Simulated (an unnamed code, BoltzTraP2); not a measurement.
## Na3TeCl (invented, antiperovskite type): deformation potentials from strained cells

Aim: how do the band edges of Na3TeCl (invented, antiperovskite type) move and split under small strains? The cell was relaxed beforehand at this level; its volume lies 29.5 % under that of the starting entry.

Calculated with the unnamed code; DFT PBEsol, scalar-relativistic, plane waves, PAW.

## (1) Starting point

Symmetry: Pm-3m, No. 221, cubic system. The conventional cell has a = 5.748 Å, b = 5.748 Å, c = 5.748 Å, α = 90.00°, β = 90.00°, γ = 90.00°. Nearest to Cl lie 12 Na at 4.06 Å. Nearest to Te lie 6 Na at 2.87 Å. Nearest to Na lie 2 Te at 2.87 Å. Farther neighbours and most contacts between anions are not listed.

## (2) Tighter thresholds

The runs that follow take small differences, which need a base closer to rest than an ordinary relaxation gives.

Input file input.yaml:

```yaml
crystal:
  lattice:
    - [5.7481972357, 0.0, 0.0]
    - [0.0, 5.7481972357, 0.0]
    - [0.0, 0.0, 5.7481972357]
  atoms:
    - { symbol: Cl, position: [0.0, 0.0, 0.0] }
    - { symbol: Te, position: [0.5, 0.5, 0.5] }
    - { symbol: Na, position: [0.5, 0.5, 0.0] }
    - { symbol: Na, position: [0.5, 0.0, 0.5] }
    - { symbol: Na, position: [0.0, 0.5, 0.5] }
kpoints:
  mp_grid: { grid: [4, 4, 4] }
hamiltonian:
  xc: pbesol
scf:
  occupations: { method: fixed }
output:
  forces: true
  stress: true
  eigenvalues: true
relax:
  adjacent_minimum: "off"
  f_tol: 0.001
  max_steps: 60
  cell: { stress_tol: 0.01 }
```

Run with:

```console
$ dft run input.yaml --threads 4 --pin off --max-ram 9216MiB --backend cpu --events-out ev --progress --plain --runs-dir out
```

Numbers of over 12 decimals in the logs are rounded to 6 here.

Output:

```text
Engine: dft, aarch64-unknown-linux-gnu
Pseudopotentials: kind: paw
Pseudopotential: Cl, paw, valence charge 7, recommended cutoff 420 eV (normal), Cl.paw
Pseudopotential: Te, paw, valence charge 16, recommended cutoff 420 eV (normal), Te.paw
Pseudopotential: Na, paw, valence charge 9, recommended cutoff 420 eV (normal), Na.paw
Functional definition: PBEsol
  exchange = pbesol_x
[...]
cell:  # Å, volume = 189.9306 Å³
    - [5.7481972357, 0.0, 0.0]
    - [0.0, 5.7481972357, 0.0]
    - [0.0, 0.0, 5.7481972357]
  atoms:
    - { symbol: Cl, position: [0.0, 0.0, 0.0] }
    - { symbol: Te, position: [0.5, 0.5, 0.5] }
    - { symbol: Na, position: [0.5, 0.5, 0.0] }
    - { symbol: Na, position: [0.5, 0.0, 0.5] }
    - { symbol: Na, position: [0.0, 0.5, 0.5] }
[key lines of the parts left out:]
SCF converged after 8 iterations
Free energy (F): -12394.579930 eV
Fermi energy:    0.280585 eV
P = ⅓ Tr σ = -0.0080 GPa (-0.080 kbar)
```

The job ended after 2.1 s (4 threads of Arm Neoverse V2, shared host; peak memory 0.48 GiB).

Little changed from the start: no atom moved by 0.005 Å and no cell edge by 0.1 %.

This step gave:

```
free energy                         : -12394.5799 eV
pressure                            : -0.008005 GPa
energy per atom                     : -2478.9160 eV
volume per atom                     : 37.99 Å³
VBM k                               : 0, 0, 0
CBM k                               : 0, 0, 0
gap on the ground-state mesh        : 2.551 eV
direct gap on the ground-state mesh : 2.551 eV
```

## (3) Effective masses

Central differences along 13 directions give the curvature at each extremum. Two step lengths are used, which the caption names.

input.yaml, the sections that differ from step 2:

```yaml
scf:
  occupations: { method: gaussian, width: 0.01 }
  n_extra_bands: 11
output:
  eigenvalues: true
  eigenstates:
    kpoints:
      - [0.0, 0.0, 0.0]
      - [0.007318832, 0.0, 0.0]
      - [0.0, 0.007318832, 0.0]
      - [0.0, 0.0, 0.007318832]
      - [0.005175196, 0.005175196, 0.0]
      - [0.005175196, -0.005175196, 0.0]
      - [0.005175196, 0.0, 0.005175196]
      - [0.005175196, 0.0, -0.005175196]
      [... 151 more points cut here ...]
checkpoint:
  read: start.run
  write: ck
  compress: false
  write_wavefunctions: false
  write_every: 100000
# crystal, kpoints, hamiltonian: as in step 2
# relax: removed
```

Output:

```text
Warning: checkpoint.read: basis.xc_grid differs: saved 2, current 1 (points along each axis for each point of the dense box; where the key is left out runs that use forces, runs that use the stress, dielectric runs by a finite field, finite-displacement phonons, runs of phonons.displacement_patterns under a GGA or a meta-GGA, phonons by method: dfpt, dielectric runs by the response, runs on support functions, runs on [...]
[...]
--- Band table (eV; the first three rows and the last of 10) ---
  k-point 0: bands = [... 21 lower, -0.3865, 0.2805, 0.2805, 0.2805, 2.8320, 5.0294, 5.0294, 7.5837, ... 7 higher]
  k-point 1: bands = [... 21 lower, -0.3110, -0.1023, 0.2087, 0.2087, 3.4803, 5.3019, 5.3925, 6.9130, ... 7 higher]
  k-point 2: bands = [... 21 lower, -0.2011, -0.2011, 0.1022, 0.1022, 4.3730, 5.1436, 5.8990, 6.4661, ... 7 higher]
  k-point 9: bands = [... 21 lower, -0.4093, -0.3480, -0.3480, -0.3480, 5.2251, 5.2251, 5.2251, 7.1199, ... 7 higher]
[key lines of the parts left out:]
SCF converged after 3 iterations
Free energy (F): -12394.580064 eV
Fermi energy:    1.556249 eV
```

Elapsed: 10 s, on 4 threads; peak memory 0.75 GiB.

Numbers from this step:

```
free energy                     : -12394.5801 eV
gap                             : 2.551 eV
least direct gap at the extrema : 2.551 eV
```

Principal masses from central differences at 0.008 and 0.03 1/Å; none where several bands meet, where no mass tensor could be fitted or where the gap at the point is too small for a parabola. Band extrema:

```
      band  point  k1    k2    k3  valleys in the zone  degeneracy  E - E_VBM (eV)  direct gap there (eV)  m1 (m_e)  m2 (m_e)  m3 (m_e)  DOS mass of one valley (m_e)  conductivity mass (m_e)  non-parabolicity (1/eV)
conduction      Γ   0     0     0                    1           1           2.551                  2.551     0.348     0.348     0.348                         0.348                    0.348                        -
   valence      Γ   0     0     0                    1           3               0                  2.551         -         -         -                             -                        -                        -
   valence      M   0  -0.5  -0.5                    3           1         -0.1327                   4.14     0.725      11.8      11.8                          4.66                     1.94                        -
```

The refined gap is 2.551 eV, within a few meV of the value on the ground-state mesh. The valence top is threefold here, which spin–orbit coupling would split.

## (4) Strained cell: uniform, +0.5 %

Uniform scaling of the cell gives the volume potentials and the stiffness against it.

The cell differs from the one that the last finished run ended in (a 5.748 → 5.777 Å, b 5.748 → 5.777 Å, c 5.748 → 5.777 Å).

Input file input.yaml:

```yaml
crystal:
  lattice:
    - [5.7769382219, 0.0, 0.0]
    - [0.0, 5.7769382219, 0.0]
    - [0.0, 0.0, 5.7769382219]
  atoms:
    - { symbol: Cl, position: [0.0, 0.0, 0.0] }
    - { symbol: Te, position: [0.5, 0.5, 0.5] }
    - { symbol: Na, position: [0.5, 0.5, 0.0] }
    - { symbol: Na, position: [0.5, 0.0, 0.5] }
    - { symbol: Na, position: [0.0, 0.5, 0.5] }
kpoints:
  mp_grid: { grid: [4, 4, 4] }
hamiltonian:
  xc: pbesol
scf:
  occupations: { method: gaussian, width: 0.01 }
  n_extra_bands: 9
output:
  forces: true
  stress: true
  eigenvalues: true
  eigenstates: { kpoints: [[0.0, 0.0, 0.0], [0.0, 0.0, 0.0]] }
  write_potential: true
  volumetric_format: npy
```

Output:

```text
[...]
Crystal: 5 atoms, lattice volume = 192.794 Å³
Basis set: ecut = 420 eV, 3791 PW (Γ), exchange–correlation on 80×80×80 points (8 copies of the dense FFT grid, shifted against one another)
Bands: 34, of which v1, the nominal top of the filled ones, is band 25 counted from 1 (24 counted from 0)
Symmetry: 48 space group operations
[...]
k-points: 10 of 64
[...]
k-point 0: bands = [... 21 lower, -0.4405, 0.2045, 0.2045, 0.2045, 2.7381, 4.9296, 4.9296, 7.4874, ... 5 higher]
  k-point 1: bands = [... 21 lower, -0.3658, -0.1672, 0.1339, 0.1339, 3.3764, 5.1975, 5.2835, 6.8099, ... 5 higher]
  k-point 2: bands = [... 21 lower, -0.2557, -0.2557, 0.0276, 0.0276, 4.2523, 5.0354, 5.7729, 6.3781, ... 5 higher]
  k-point 9: bands = [... 21 lower, -0.4735, -0.3982, -0.3982, -0.3982, 5.1274, 5.1274, 5.1274, 6.9865, ... 5 higher]
[key lines of the parts left out:]
SCF converged after 7 iterations
Free energy (F): -12394.578045 eV
Fermi energy:    1.471321 eV
P = ⅓ Tr σ = -0.2003 GPa (-2.003 kbar)
```

The job ended after 1.5 s (4 threads; peak memory 0.49 GiB; 5.2 s of CPU time).

From the run's Fermi level; bands 1 to 25 are filled. Levels at the listed points:

```csv
k1,k2,k3,band 23 (eV),band 24 (eV),band 25 (eV),band 26 (eV),band 27 (eV),band 28 (eV)
0,0,0,-1.267,-1.267,-1.267,1.267,3.458,3.458
0,0,0,-1.267,-1.267,-1.267,1.267,3.458,3.458
```

The pressure is -0.20 GPa.

The run ends at a pressure of -0.20 GPa.

## (5) Strained cell: uniform, -0.5 %

The opposite sign, so that central differences cancel the even orders.

The cell differs from the one that the last finished run ended in (a 5.777 → 5.719 Å, b 5.777 → 5.719 Å, c 5.777 → 5.719 Å).

Edit input.yaml of step 4 so:

```diff
@@ -2,5 +2,5 @@
   lattice:
-    - [5.7769382219, 0.0, 0.0]
-    - [0.0, 5.7769382219, 0.0]
-    - [0.0, 0.0, 5.7769382219]
+    - [5.7194562495, 0.0, 0.0]
+    - [0.0, 5.7194562495, 0.0]
+    - [0.0, 0.0, 5.7194562495]
   atoms:
```

Output:

```text
[...]
Crystal: 5 atoms, lattice volume = 187.096 Å³
Basis set: ecut = 420 eV, 3743 PW (Γ), exchange–correlation on 80×80×80 points (8 copies of the dense FFT grid, shifted against one another)
Bands: 34, of which v1, the nominal top of the filled ones, is band 25 counted from 1 (24 counted from 0)
Symmetry: 48 space group operations
[...]
k-points: 10 of 64
[...]
k-point 0: bands = [... 21 lower, -0.3310, 0.3590, 0.3590, 0.3590, 2.9274, 5.1303, 5.1303, 7.6819, ... 5 higher]
  k-point 1: bands = [... 21 lower, -0.2547, -0.0352, 0.2860, 0.2860, 3.5860, 5.4074, 5.5028, 7.0179, ... 5 higher]
  k-point 2: bands = [... 21 lower, -0.1451, -0.1451, 0.1792, 0.1792, 4.4959, 5.2536, 6.0277, 6.5543, ... 5 higher]
  k-point 9: bands = [... 21 lower, -0.3430, -0.2965, -0.2965, -0.2965, 5.3243, 5.3243, 5.3243, 7.2551, ... 5 higher]
[key lines of the parts left out:]
SCF converged after 7 iterations
Free energy (F): -12394.578268 eV
Fermi energy:    1.643208 eV
P = ⅓ Tr σ = 0.1981 GPa (1.981 kbar)
```

Run time: 1.4 s. Hardware: 4 threads; peak memory 0.47 GiB.

From the run's Fermi level; bands 1 to 25 are filled. Levels at the listed points:

```csv
k1,k2,k3,band 23 (eV),band 24 (eV),band 25 (eV),band 26 (eV),band 27 (eV),band 28 (eV)
0,0,0,-1.284,-1.284,-1.284,1.284,3.487,3.487
0,0,0,-1.284,-1.284,-1.284,1.284,3.487,3.487
```

The pressure is 0.20 GPa.

The run ends at a pressure of 0.20 GPa.

## (6) Strained cell: along z, +0.5 %

A stretch along z lowers the symmetry: it can split degenerate edges and shift valleys on the z axis against those on x and y.

The cell differs from the one that the last finished run ended in (a 5.719 → 5.748 Å, b 5.719 → 5.748 Å, c 5.719 → 5.777 Å).

Edit input.yaml of step 5 so:

```diff
@@ -2,5 +2,5 @@
   lattice:
-    - [5.7194562495, 0.0, 0.0]
-    - [0.0, 5.7194562495, 0.0]
-    - [0.0, 0.0, 5.7194562495]
+    - [5.7481972357, 0.0, 0.0]
+    - [0.0, 5.7481972357, 0.0]
+    - [0.0, 0.0, 5.7769382219]
   atoms:
```

Output:

```text
[...]
Crystal: 5 atoms, lattice volume = 190.880 Å³
Basis set: ecut = 420 eV, 3743 PW (Γ), exchange–correlation on 80×80×80 points (8 copies of the dense FFT grid, shifted against one another)
Bands: 34, of which v1, the nominal top of the filled ones, is band 25 counted from 1 (24 counted from 0)
Symmetry: 16 space group operations
[...]
k-points: 18 of 64
[...]
k-point 0: bands = [... 21 lower, -0.4021, 0.2548, 0.2551, 0.2551, 2.8003, 4.9794, 5.0125, 7.5448, ... 5 higher]
  k-point 1: bands = [... 21 lower, -0.3276, -0.1211, 0.1839, 0.1839, 3.4432, 5.2814, 5.3384, 6.8863, ... 5 higher]
  k-point 2: bands = [... 21 lower, -0.2188, -0.2188, 0.0780, 0.0780, 4.3248, 5.1043, 5.8651, 6.4472, ... 5 higher]
  k-point 17: bands = [... 21 lower, -0.4234, -0.3656, -0.3656, -0.3633, 5.1757, 5.2004, 5.2004, 7.0606, ... 5 higher]
[key lines of the parts left out:]
SCF converged after 7 iterations
Free energy (F): -12394.579351 eV
Fermi energy:    1.527743 eV
P = ⅓ Tr σ = -0.0727 GPa (-0.727 kbar)
```

It took 2.2 s on 4 threads; peak memory 0.52 GiB.

From the run's Fermi level; bands 1 to 25 are filled. Levels at the listed points:

| k1 | k2 | k3 | band 23 (eV) | band 24 (eV) | band 25 (eV) | band 26 (eV) | band 27 (eV) | band 28 (eV) |
| --- | --- | --- | --- | --- | --- | --- | --- | --- |
| 0 | 0 | 0 | -1.273 | -1.273 | -1.273 | 1.273 | 3.452 | 3.485 |
| 0 | 0 | 0 | -1.273 | -1.273 | -1.273 | 1.273 | 3.452 | 3.485 |

At this level the gap is 2.55 eV on the k-mesh of the self-consistent run, which can miss the band edges.

## (7) Strained cell: along z, -0.5 %

The opposite sign, so that central differences cancel the even orders.

The cell differs from the one that the last finished run ended in (c 5.777 → 5.719 Å).

Edit input.yaml of step 6 so:

```diff
@@ -4,3 +4,3 @@
     - [0.0, 5.7481972357, 0.0]
-    - [0.0, 0.0, 5.7769382219]
+    - [0.0, 0.0, 5.7194562495]
   atoms:
```

Output:

```text
[...]
Crystal: 5 atoms, lattice volume = 188.981 Å³
Basis set: ecut = 420 eV, 3743 PW (Γ), exchange–correlation on 80×80×80 points (8 copies of the dense FFT grid, shifted against one another)
Bands: 34, of which v1, the nominal top of the filled ones, is band 25 counted from 1 (24 counted from 0)
Symmetry: 16 space group operations
[...]
k-points: 18 of 64
[...]
k-point 0: bands = [... 21 lower, -0.3629, 0.3063, 0.3063, 0.3070, 2.8634, 5.0459, 5.0797, 7.6025, ... 5 higher]
  k-point 1: bands = [... 21 lower, -0.2941, -0.0830, 0.2341, 0.2341, 3.5172, 5.3221, 5.4466, 6.9400, ... 5 higher]
  k-point 2: bands = [... 21 lower, -0.1831, -0.1831, 0.1270, 0.1270, 4.4214, 5.1825, 5.9336, 6.4840, ... 5 higher]
  k-point 17: bands = [... 21 lower, -0.3836, -0.3325, -0.3302, -0.3302, 5.2494, 5.2494, 5.2744, 7.1575, ... 5 higher]
[key lines of the parts left out:]
SCF converged after 7 iterations
Free energy (F): -12394.579422 eV
Fermi energy:    1.585183 eV
P = ⅓ Tr σ = 0.0601 GPa (0.601 kbar)
```

It took 2.3 s on 4 threads; peak memory 0.51 GiB; 8.2 s of CPU time.

From the run's Fermi level; bands 1 to 25 are filled. Levels at the listed points:

```
k1  k2  k3  band 23 (eV)  band 24 (eV)  band 25 (eV)  band 26 (eV)  band 27 (eV)  band 28 (eV)
 0   0   0        -1.279        -1.279        -1.278         1.278         3.461         3.494
 0   0   0        -1.279        -1.279        -1.278         1.278         3.461         3.494
```

The run ends at a pressure of 0.06 GPa.

## (8) Strained cell: shear along [111], +0.5 %

A shear along [111] gives the trigonal potential and C44.

The cell differs from the one that the last finished run ended in (c 5.719 → 5.748 Å, α 90.0 → 89.4°, β 90.0 → 89.4°, γ 90.0 → 89.4°).

Edit input.yaml of step 7 so:

```diff
@@ -2,5 +2,5 @@
   lattice:
-    - [5.7481972357, 0.0, 0.0]
-    - [0.0, 5.7481972357, 0.0]
-    - [0.0, 0.0, 5.7194562495]
+    - [5.7481972357, 0.0287409862, 0.0287409862]
+    - [0.0287409862, 5.7481972357, 0.0287409862]
+    - [0.0287409862, 0.0287409862, 5.7481972357]
   atoms:
```

Output:

```text
[...]
Crystal: 5 atoms, lattice volume = 189.916 Å³
Basis set: ecut = 420 eV, 3755 PW (Γ), exchange–correlation on 80×80×80 points (8 copies of the dense FFT grid, shifted against one another)
Bands: 34, of which v1, the nominal top of the filled ones, is band 25 counted from 1 (24 counted from 0)
Symmetry: 12 space group operations
[...]
k-points: 13 of 64
[...]
k-point 0: bands = [... 21 lower, -0.3762, 0.2560, 0.2940, 0.2940, 2.8318, 5.0300, 5.0300, 7.5810, ... 5 higher]
  k-point 1: bands = [... 21 lower, -0.3067, -0.1023, 0.2000, 0.2199, 3.4802, 5.3025, 5.3925, 6.8958, ... 5 higher]
  k-point 2: bands = [... 21 lower, -0.2031, -0.1985, 0.0959, 0.1105, 4.3724, 5.1437, 5.8986, 6.4665, ... 5 higher]
  k-point 12: bands = [... 21 lower, -0.3952, -0.3479, -0.3479, -0.3473, 5.1713, 5.2529, 5.2529, 7.0433, ... 5 higher]
[key lines of the parts left out:]
SCF converged after 7 iterations
Free energy (F): -12394.579576 eV
Fermi energy:    1.562949 eV
P = ⅓ Tr σ = -0.0082 GPa (-0.082 kbar)
```

The job ended after 1.8 s (4 threads; peak memory 0.5 GiB; 6.3 s of CPU time).

From the run's Fermi level; bands 1 to 25 are filled. Levels at the listed points:

```
k1  k2  k3  band 23 (eV)  band 24 (eV)  band 25 (eV)  band 26 (eV)  band 27 (eV)  band 28 (eV)
 0   0   0        -1.307        -1.269        -1.269         1.269         3.467         3.467
 0   0   0        -1.307        -1.269        -1.269         1.269         3.467         3.467
```

The run ends at a pressure of -0.01 GPa.

(Part 1 of 2 ends here.)

[Launcher and loader lines and one remark on files are left out of these logs.]

[Logs are printed without paths, hosts, clocks, repeated set-up lines and the standing remarks that a program may print on its own settings, such as how far it seeks lower states.]

[Hosts, paths, dates, database ids (printed as entryN), source tags and the programs' standing remarks are cut or masked in the printed files.]
